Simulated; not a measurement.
# TeWS monolayer, Janus: modes against biaxial strain in the plane of the sheet

Wanted: the shifts of the zone-centre modes of TeWS monolayer, Janus with strain.

Method: DFT PBEsol, scalar-relativistic, plane waves, PAW; PAW set soft_1.

### 1. Starting point

The cell holds 3 atoms: 1 W, 1 S and 1 Te. Its edges and angles: a = 3.300 Å, b = 3.300 Å, c = 30.400 Å, α = 90.0°, β = 90.0°, γ = 120.0°. Vacuum lies along c. The height across the vacuum is the one that the program set for its solve, not the one typed.

### 2. A rough relaxation first

A rough relaxation comes first, because large forces or stress need no tight tolerances yet. The program lengthens the typed cell of 20.0 Å along the normal to 30.4 Å, as its cut-off of the electrostatics needs, and moves no atom.

The input, input.yaml:

```yaml
crystal:
  lattice:
    - [3.3, 0.0, 0.0]
    - [-1.65, 2.85788, 0.0]
    - [0.0, 0.0, 20.0]
  atoms:
    - { symbol: W, position: [0.333333, 0.666667, 0.5] }
    - { symbol: S, position: [0.666667, 0.333333, 0.58] }
    - { symbol: Te, position: [0.666667, 0.333333, 0.415] }
  periodic: [true, true, false]
kpoints:
  mp_grid: { grid: [9, 9, 1] }
hamiltonian:
  xc: pbesol
  pseudopotentials: { kind: paw, paw: { folder: soft_1 }, xc_functional: pbe }
scf:
  occupations: { method: gaussian, width: 0.1 }
output:
  forces: true
  stress: true
  eigenvalues: true
relax:
  adjacent_minimum: "off"
  f_tol: 0.05
  max_steps: 80
  cell: { stress_2d_tol: 0.02 }
```

The run is started by

```console
dft run input.yaml --threads 4 --pin off --max-ram 16384MiB --backend cpu --events-out ev --progress --plain --runs-dir out
```

Numbers of over 12 decimals in the logs are rounded to 6 here.

Log:

```text
[...]
F+E_penalty+E_count = -18045.30418816 eV   max|allowed force component| = 1.951e-2 eV/Å   (the final SCF, on the basis selected at the relaxed cell)
  cell:  # Å, volume = 289.4482 Å³
    - [3.315762, 0, 0]
    - [-1.657881, 2.871534, 0]
    - [0, 0, 30.4]
  atoms:
    - { symbol: W, position: [0.333333, 0.666667, 0.332550] }
    - { symbol: S, position: [0.666667, 0.333333, 0.381180] }
    - { symbol: Te, position: [0.666667, 0.333333, 0.269822] }
[key lines of the parts left out:]
SCF converged after 9 iterations
Free energy (F): -18045.304188 eV
Fermi energy:    -4.394749 eV
P = ½ c Tr σ = -0.0093 N/m
```

Elapsed: 15 s, on 4 threads of Arm Neoverse V2, shared host; peak memory 0.59 GiB.

The steps of the relaxation:

```tsv
step	energy less that of the first step (eV)	largest force component (eV/Å)	volume (Å³)
1	0.0000	5.1320	286.70
2	-0.2610	2.3241	289.81
3	-0.4329	0.6495	291.22
4	-0.4470	0.2225	289.15
5	-0.4487	0.0195	289.45
6*	-0.4489	0.0195	289.45
```

Relaxation steps marked * repeat the geometry before them on a plane-wave basis chosen anew for their cell, so energy and pressure can jump there.

The run keeps the 6 symmetry operations that it works with, so distortions that break them were not tested.

```tsv
cell as run	before	after	change
a (Å)	3.300	3.316	+0.5 %
b (Å)	3.300	3.316	+0.5 %
```

The atoms that moved most (Å, along periodic axes as changes of fractional coordinates times the final cell, across vacuum about the mean position):

```tsv
atom	dx	dy	dz	length
W1	0.000	0.000	0.110	0.110
Te3	0.000	0.000	-0.097	0.097
S2	0.000	0.000	-0.012	0.012
```

Final coordinates:

```xyz
3
Lattice="3.3158 0.0000 0.0000 -1.6579 2.8715 0.0000 0.0000 0.0000 30.4000" Properties=species:S:1:pos:R:3
W     0.0000    1.9144   10.1095
S     1.6579    0.9572   11.5879
Te    1.6579    0.9572    8.2026
```

This step gave:

- gap on the k-mesh: 1.400 eV
- area per atom: 3.174 Å²

The relaxation ends with a largest force component of 0.020 eV/Å.

### 3. Relaxation

Harmonic phonons are second derivatives at a point where the forces vanish, and they are wanted at zero stress, so atoms and cell are relaxed first.

input.yaml, the sections that differ from step 2:

```yaml
crystal:
  lattice:
    - [3.3157619919, 0.0, 0.0]
    - [-1.657880996, 2.8715341179, 0.0]
    - [0.0, 0.0, 30.4]
  atoms:
    - { symbol: W, position: [0.3333333333, 0.6666666667, 0.3325503201] }
    - { symbol: S, position: [0.6666666667, 0.3333333333, 0.3811803186] }
    - { symbol: Te, position: [0.6666666667, 0.3333333333, 0.2698219929] }
  periodic: [true, true, false]
scf:
  occupations: { method: gaussian, width: 0.02 }
relax:
  adjacent_minimum: "off"
  f_tol: 0.005
  max_steps: 80
  cell: { stress_2d_tol: 0.02 }
# kpoints, hamiltonian, output: as in step 2
```

Log:

```text
[...]
Crystal: 3 atoms, lattice volume = 289.448 Å³
Basis set: ecut = 420 eV, 5777 PW (Γ), exchange–correlation on 48×48×432 points (8 copies of the dense FFT grid, shifted against one another)
Bands: 22, of which v1, the nominal top of the filled ones, is band 18 counted from 1 (17 counted from 0)
Symmetry: 6 space group operations
[...]
k-points: 12 of 81 (time reversal used)
[...]
° read free of the cell's end (the report's vacuum.weakly_bound_levels)
--- Relaxed structure (3 steps of the walk, 2 accepted, 1 SCFs on fresh bases) ---
[...]
cell:  # Å, volume = 289.5676 Å³
    - [3.316446, 2.8873340754881352e-11, 0]
    - [-1.658223, 2.872126, 0]
    - [0, 0, 30.4]
  atoms:
    - { symbol: W, position: [0.333333, 0.666667, 0.332543] }
    - { symbol: S, position: [0.666667, 0.333333, 0.381142] }
    - { symbol: Te, position: [0.666667, 0.333333, 0.269868] }
[key lines of the parts left out:]
SCF converged after 8 iterations
Free energy (F): -18045.304205 eV
Fermi energy:    -4.393223 eV
P = ½ c Tr σ = -0.0021 N/m
```

Wall time 11 s (4 threads); peak memory 0.59 GiB.

Little changed from the start: no atom moved by 0.005 Å and no cell edge by 0.1 %.

This step gave:

| Quantity | Value |
| --- | --- |
| gap on the k-mesh | 1.391 eV |
| area per atom | 3.175 Å² |

### 4. Tight relaxation

Phonons need small forces and stress, so the relaxation is finished with tight tolerances on 9×9×1 k points.

The input, input.yaml:

```yaml
crystal:
  lattice:
    - [3.3164456352, 0.0, 0.0]
    - [-1.6582228176, 2.8721261703, 0.0]
    - [0.0, 0.0, 30.4]
  atoms:
    - { symbol: W, position: [0.3333333333, 0.6666666667, 0.3325429555] }
    - { symbol: S, position: [0.6666666667, 0.3333333333, 0.38114203] }
    - { symbol: Te, position: [0.6666666667, 0.3333333333, 0.2698676461] }
  periodic: [true, true, false]
kpoints:
  mp_grid: { grid: [9, 9, 1] }
hamiltonian:
  xc: pbesol
  pseudopotentials: { kind: paw, paw: { folder: soft_1 }, xc_functional: pbe }
scf:
  occupations: { method: fixed }
output:
  forces: true
  stress: true
  eigenvalues: true
  write_density: true
  write_potential: true
  elf: true
  volumetric_format: npy
relax:
  adjacent_minimum: "off"
  f_tol: 0.001
  max_steps: 60
  cell: { stress_2d_tol: 0.002 }
```

Log:

```text
[...]
Crystal: 3 atoms, lattice volume = 289.568 Å³
Basis set: ecut = 420 eV, 5777 PW (Γ), exchange–correlation on 48×48×432 points (8 copies of the dense FFT grid, shifted against one another)
Bands: 22, of which v1, the nominal top of the filled ones, is band 18 counted from 1 (17 counted from 0)
Symmetry: 6 space group operations
[...]
k-points: 12 of 81 (time reversal used)
[...]
° read free of the cell's end (the report's vacuum.weakly_bound_levels)
--- Relaxed structure (2 steps of the walk, 2 accepted, 1 SCFs on fresh bases) ---
[...]
cell:  # Å, volume = 289.5653 Å³
    - [3.316432, 0, 0]
    - [-1.658216, 2.872114, 0]
    - [0, 0, 30.4]
  atoms:
    - { symbol: W, position: [0.333333, 0.666667, 0.332544] }
    - { symbol: S, position: [0.666667, 0.333333, 0.381141] }
    - { symbol: Te, position: [0.666667, 0.333333, 0.269868] }
[key lines of the parts left out:]
SCF converged after 11 iterations
Free energy (F): -18045.304206 eV
Fermi energy:    -5.088192 eV
P = ½ c Tr σ = -0.0003 N/m
```

Run time: 8.8 s. Hardware: 4 threads; peak memory 0.6 GiB.

Little changed from the start: no atom moved by 0.005 Å and no cell edge by 0.1 %.

This step gave:

```
gap on the k-mesh : 1.390 eV
```

Valence density in the ac plane at fractional y = 0.333, with atoms of S and Te within 0.2 Å of it. It is the smooth field of the valence electrons, not physical close to the nuclei.

Ten steps, logarithmic in the rise over the least value, from '_' (0 e/Å³) to '@' (11 e/Å³), each cell a mean:
```
__________________________________
__________________________________
__________________________________
__________________________________
__________________________________
__________________________________
__________________________________
__________________________________
__________________________________
__________________________________
__________________________________
__________________________________
__________________________________
__________________............____
::........::::--================--
------------------============----
--------------------========------
--::::::::::--==**%%@@@@@@@@##++==
..__________....::::------::::::..
__________________________________
__________________________________
__________________________________
__________________________________
__________________________________
```
Columns run along a (3.3 Å), rows up along c (30.4 Å). Atoms in or near the plane, at fractional coordinates: S at (0.67, 0.38), Te at (0.67, 0.27).

Electrostatic potential energy in the ac plane at fractional y = 0.333, with atoms of S and Te within 0.2 Å of it. With pseudopotentials it is smooth inside the atoms' cores, unlike the true potential.

Values in eV, 24 rows by 14 columns, each cell a mean:
```
 -1  -1  -1  -1  -1  -1  -1  -1  -1  -1  -1  -1  -1  -1
 -1  -1  -1  -1  -1  -1  -1  -1  -1  -1  -1  -1  -1  -1
 -1  -1  -1  -1  -1  -1  -1  -1  -1  -1  -1  -1  -1  -1
 -1  -1  -1  -1  -1  -1  -1  -1  -1  -1  -1  -1  -1  -1
  0   0   0   0   0   0   0   0   0   0   0   0   0   0
  1   1   1   1   1   1   1   1   1   1   1   1   1   1
  1   1   1   1   1   1   1   1   1   1   1   1   1   1
  1   1   1   1   1   1   1   1   1   1   1   1   1   1
  1   1   1   1   1   1   1   1   1   1   1   1   1   1
  1   1   1   1   1   1   1   1   1   1   1   1   1   1
  1   1   1   1   1   1   1   1   1   1   1   1   1   1
  1   1   1   1   1   1   1   1   1   1   1   1   1   1
  1   1   1   1   1   1   1   1   1   1   1   1   1   1
  0   0   0   0   0   0   0   0  -1  -1  -1  -1   0   0
 -4  -2  -1  -2  -3  -7 -17 -26 -29 -30 -30 -28 -23 -11
-10 -12 -14 -14 -11 -10 -11 -14 -17 -18 -18 -16 -12  -9
-10 -11 -12 -12 -11 -10 -11 -14 -15 -16 -16 -15 -12 -10
-11  -6  -4  -5  -8 -18 -31 -30 -16  -9 -11 -23 -32 -26
 -3  -2  -2  -2  -2  -3  -5  -8 -10 -11 -11  -9  -6  -4
 -1  -1  -1  -1  -1  -1  -1  -1  -1  -1  -1  -1  -1  -1
 -1  -1  -1  -1  -1  -1  -1  -1  -1  -1  -1  -1  -1  -1
 -1  -1  -1  -1  -1  -1  -1  -1  -1  -1  -1  -1  -1  -1
 -1  -1  -1  -1  -1  -1  -1  -1  -1  -1  -1  -1  -1  -1
 -1  -1  -1  -1  -1  -1  -1  -1  -1  -1  -1  -1  -1  -1
```
Columns run along a (3.3 Å; values clipped at the 3rd and 97th percentile), rows up along c (30.4 Å). Atoms in or near the plane, at fractional coordinates: S at (0.67, 0.38), Te at (0.67, 0.27).

ELF in the ac plane at fractional y = 0.333, with atoms of S and Te within 0.2 Å of it. It is the smooth field of the valence electrons, not physical close to the nuclei.

Ten even steps from '0' (0.00) to '9' (0.84), each cell a mean:
```
00000000000000000
00000000000000000
00000000000000000
00000000000000000
00000000000000000
00000000000000000
00000000000000000
00000000000000000
00000000000000000
00000000000000000
00000000000000000
00000000000000000
00000000000000000
20000124678888764
74112589986556999
43222345666556665
43222344443334454
65324665421111345
52101367888888887
00000001223333211
00000000000000000
00000000000000000
00000000000000000
00000000000000000
```
Columns run along a (3.3 Å), rows up along c (30.4 Å). Atoms in or near the plane, at fractional coordinates: S at (0.67, 0.38), Te at (0.67, 0.27).

The largest force component left is 0.55 meV/Å, within the tolerances set.

### 5. Modes at rest

The force constants come from the linear response of the density to a displacement.

The modes at rest are the reference of the series.

input.yaml, the sections that differ from step 4:

```yaml
crystal:
  lattice:
    - [3.3164321266, 0.0, 0.0]
    - [-1.6582160633, 2.8721144715, 0.0]
    - [0.0, 0.0, 30.4]
  atoms:
    - { symbol: W, position: [0.3333333333, 0.6666666667, 0.3325443826] }
    - { symbol: S, position: [0.6666666667, 0.3333333333, 0.381140503] }
    - { symbol: Te, position: [0.6666666667, 0.3333333333, 0.2698677459] }
  periodic: [true, true, false]
output:
  eigenvalues: true
phonons:
  method: dfpt
# kpoints, hamiltonian, scf: as in step 4
# relax: removed
```

Log:

```text
[...]
Crystal: 3 atoms, lattice volume = 289.565 Å³
Basis set: ecut = 420 eV, 5777 PW (Γ), exchange–correlation on 48×48×432 points (8 copies of the dense FFT grid, shifted against one another)
Bands: 22, of which v1, the nominal top of the filled ones, is band 18 counted from 1 (17 counted from 0)
Symmetry: 6 space group operations
k-points: 25 of 81 (irreducible under 2 space group operations, time reversal used)
[...]
SCF iter   1: F=—  HF=-18045.852722 eV  |F-HF|=—  |Δ(HF+E_count)|=         —  Δρ=1.69e-2  dr2=3.59e0  ethr=3.10e-3  ⟨swp⟩=7.4  Hψ=3373  notcnv=0  defer=44
[...]
SCF iter  13: F=-18045.304206 eV  HF=-18045.304206 eV  |F-HF|=1.46e-11  |Δ(HF+E_count)|=  1.13e-10  Δρ=9.72e-8  dr2=4.14e-11  ethr=1.00e-12  ⟨swp⟩=20.6  Hψ=6868  notcnv=0
SCF 1 converged in 13 iterations: F = -18045.304206 eV  dr2 = 4.14e-11
[...]
DFPT response loops at Γ: preconditioner auto → none (the input reference at scf.mixing.eps_inf says where Resta's filter doesn't serve); β = 0.50; Broyden in place of MSR1
SCF converged after 13 iterations
Free energy (F): -18045.304206 eV
[...]
Internal energy: -18045.304206 eV  (E = F + TS)
E sigma→0 (E₀):  -18045.304206 eV
Fermi energy:    -5.088206 eV
[...]
--- Band table (eV; the first three rows and the last of 25) ---
  k-point 0: bands = [... 14 lower, -7.8847, -5.9754, -5.9754, -5.0882, -2.2821 (-2.2821°), -2.2821 (-2.2821°), -1.3611, -1.2205]
  k-point 1: bands = [... 14 lower, -7.7156, -6.3311, -6.1396, -5.1694, -2.5041, -2.1997 (-2.1997°), -2.1889, -1.3857]
  k-point 2: bands = [... 14 lower, -7.8916, -6.9831, -6.2459, -5.6727, -3.3939, -2.5158, -2.1790, -1.1740]
  k-point 24: bands = [... 14 lower, -8.5804, -7.9419, -6.8898, -5.7028, -3.6398, -2.6442, -2.0880, -0.9128]
  ° read free of the cell's end (the report's vacuum.weakly_bound_levels)
--- Phonons (Γ-DFPT): 6 representative perturbations + reference, on 25 of 81 k-points (Σ response iterations 27) ---
  k mesh reduced under 2 symmetry operations, with k and −k counted as one. Each operation leaves every solved perturbation unchanged. A smaller set is not used because it would not reduce the number of displacements times k-points to solve
  ASR residual: 7.685e-5 → 0.000e0 eV/Å²; symmetrization residual: 1.527e-5 eV/Å²
  ASR residual per site (eV/Å²): 3.74e-5 6.68e-5 7.68e-5
  Γ frequencies (cm⁻¹): 0.00 0.00 0.00 153.22 153.22 217.99 319.16 319.16 396.09
  non-analytic LO–TO correction: not included (Born effective charges unavailable; polar crystals: no LO–TO splitting at Γ)
```

Wall time 32 s (4 threads); peak memory 1 GiB.

This step gave:

* sum-rule residual before enforcement: 7.68e-5 eV/Å²
* point group: 3m
* highest optical mode at the zone centre (no LO-TO term): 396.1 cm⁻¹
* lowest optical zone-centre mode: 153.2 cm⁻¹

Without the LO-TO term. Patterns of degenerate modes are one choice out of their space. The modes at Γ (shares of kinetic energy by element, %):

```tsv
mode	frequency (cm⁻¹)	symmetry	W %	S %	Te %
1	0.0	acoustic	54	9	37
2	0.0	acoustic	54	9	37
3	0.0	acoustic	54	9	37
4	153.2	E	27	11	62
5	153.2	E	27	11	62
6	218.0	A1	31	6	63
7	319.2	E	20	80	1
8	319.2	E	20	80	1
9	396.1	A1	16	84	0
```

Displacements in mode 4 (153.2 cm⁻¹), the largest set to 1:
```
W1  -0.12 -0.55  0.00
S2  -0.19 -0.84  0.00
Te3  0.22  1.00  0.00
```

Displacements in mode 9 (396.1 cm⁻¹), the largest set to 1:
```
W1   0.00  0.00 -0.18
S2   0.00  0.00  1.00
Te3  0.00  0.00  0.01
```

Before it was imposed, the acoustic sum rule was missed by 7.7e-5 eV/Å². Small misses are needed for a sound result but don't prove that mesh and cutoff are converged. The lowest optical mode is real, 153 cm⁻¹.

### 6. A member of the series: biaxial strain of +5 % in the plane of the sheet

The cell takes a biaxial strain of +5 % in the plane of the sheet. The cell is held, and the atoms relax in it.

input.yaml, the sections that differ from step 5:

```yaml
crystal:
  lattice:
    - [3.4822537329, 0.0, 0.0]
    - [-1.7411268664, 3.0157201951, 0.0]
    - [0.0, 0.0, 30.4]
  atoms:
    - { symbol: W, position: [0.3333333333, 0.6666666667, 0.3324734359] }
    - { symbol: S, position: [0.6666666667, 0.3333333333, 0.3794949769] }
    - { symbol: Te, position: [0.6666666667, 0.3333333333, 0.2715842186] }
  periodic: [true, true, false]
scf:
  occupations: { method: gaussian, width: 0.02 }
output:
  forces: true
  stress: true
  eigenvalues: true
relax:
  adjacent_minimum: "off"
  f_tol: 0.001
  max_steps: 60
# kpoints, hamiltonian: as in step 5
# phonons: removed
```

Log:

```text
[...]
--- Relaxed structure (5 steps of the walk, 4 accepted, 0 SCFs on fresh bases) ---
  F+E_penalty+E_count = -18045.10858800 eV   max|allowed force component| = 5.870e-5 eV/Å
  cell:  # Å, volume = 319.2457 Å³
    - [3.482254, -2.886759332141529e-11, 0.0]
    - [-1.741127, 3.015720, 0.0]
    - [0.0, 0.0, 30.4]
  atoms:
    - { symbol: W, position: [0.333333, 0.666667, 0.332458] }
    - { symbol: S, position: [0.666667, 0.333333, 0.379111] }
    - { symbol: Te, position: [0.666667, 0.333333, 0.271983] }
[key lines of the parts left out:]
SCF converged after 5 iterations
Free energy (F): -18045.108588 eV
Fermi energy:    -4.608932 eV
P = ½ c Tr σ = -5.9556 N/m
```

It took 11 s on 4 threads; peak memory 0.62 GiB.

Step by step:

```tsv
step	energy less that of the first step (eV)	largest force component (eV/Å)
1	0.0000	0.1948
2	0.0093	0.5676
3	-0.0023	0.0211
4	-0.0023	0.0055
5	-0.0023	0.0001
```

Relaxation step 2 was tried and not accepted.

Forces are held to the 6 operations that the run works with; a distortion that breaks them can't arise in this run.

The atoms that moved most (Å):

```tsv
atom	dx	dy	dz	length
Te3	0.000	0.000	0.012	0.012
S2	0.000	0.000	-0.012	0.012
```

The relaxed structure:

```xyz
3
Lattice="3.4823 0.0000 0.0000 -1.7411 3.0157 0.0000 0.0000 0.0000 30.4000" Properties=species:S:1:pos:R:3
W     0.0000    2.0105   10.1067
S     1.7411    1.0052   11.5250
Te    1.7411    1.0052    8.2683
```

This step gave:

```yaml
gap_on_the_k_mesh: 0.4227 eV
area_per_atom: 3.501 Å²
```

The largest force component left is 0.057 meV/Å.

(Part 1 of 2 ends here.)

[Logs are printed without paths, hosts, clocks, repeated set-up lines and the standing remarks that a program may print on its own settings, such as how far it seeks lower states.]

[Hosts, paths, dates, database ids (printed as entryN), source tags and the programs' standing remarks are cut or masked in the printed files.]
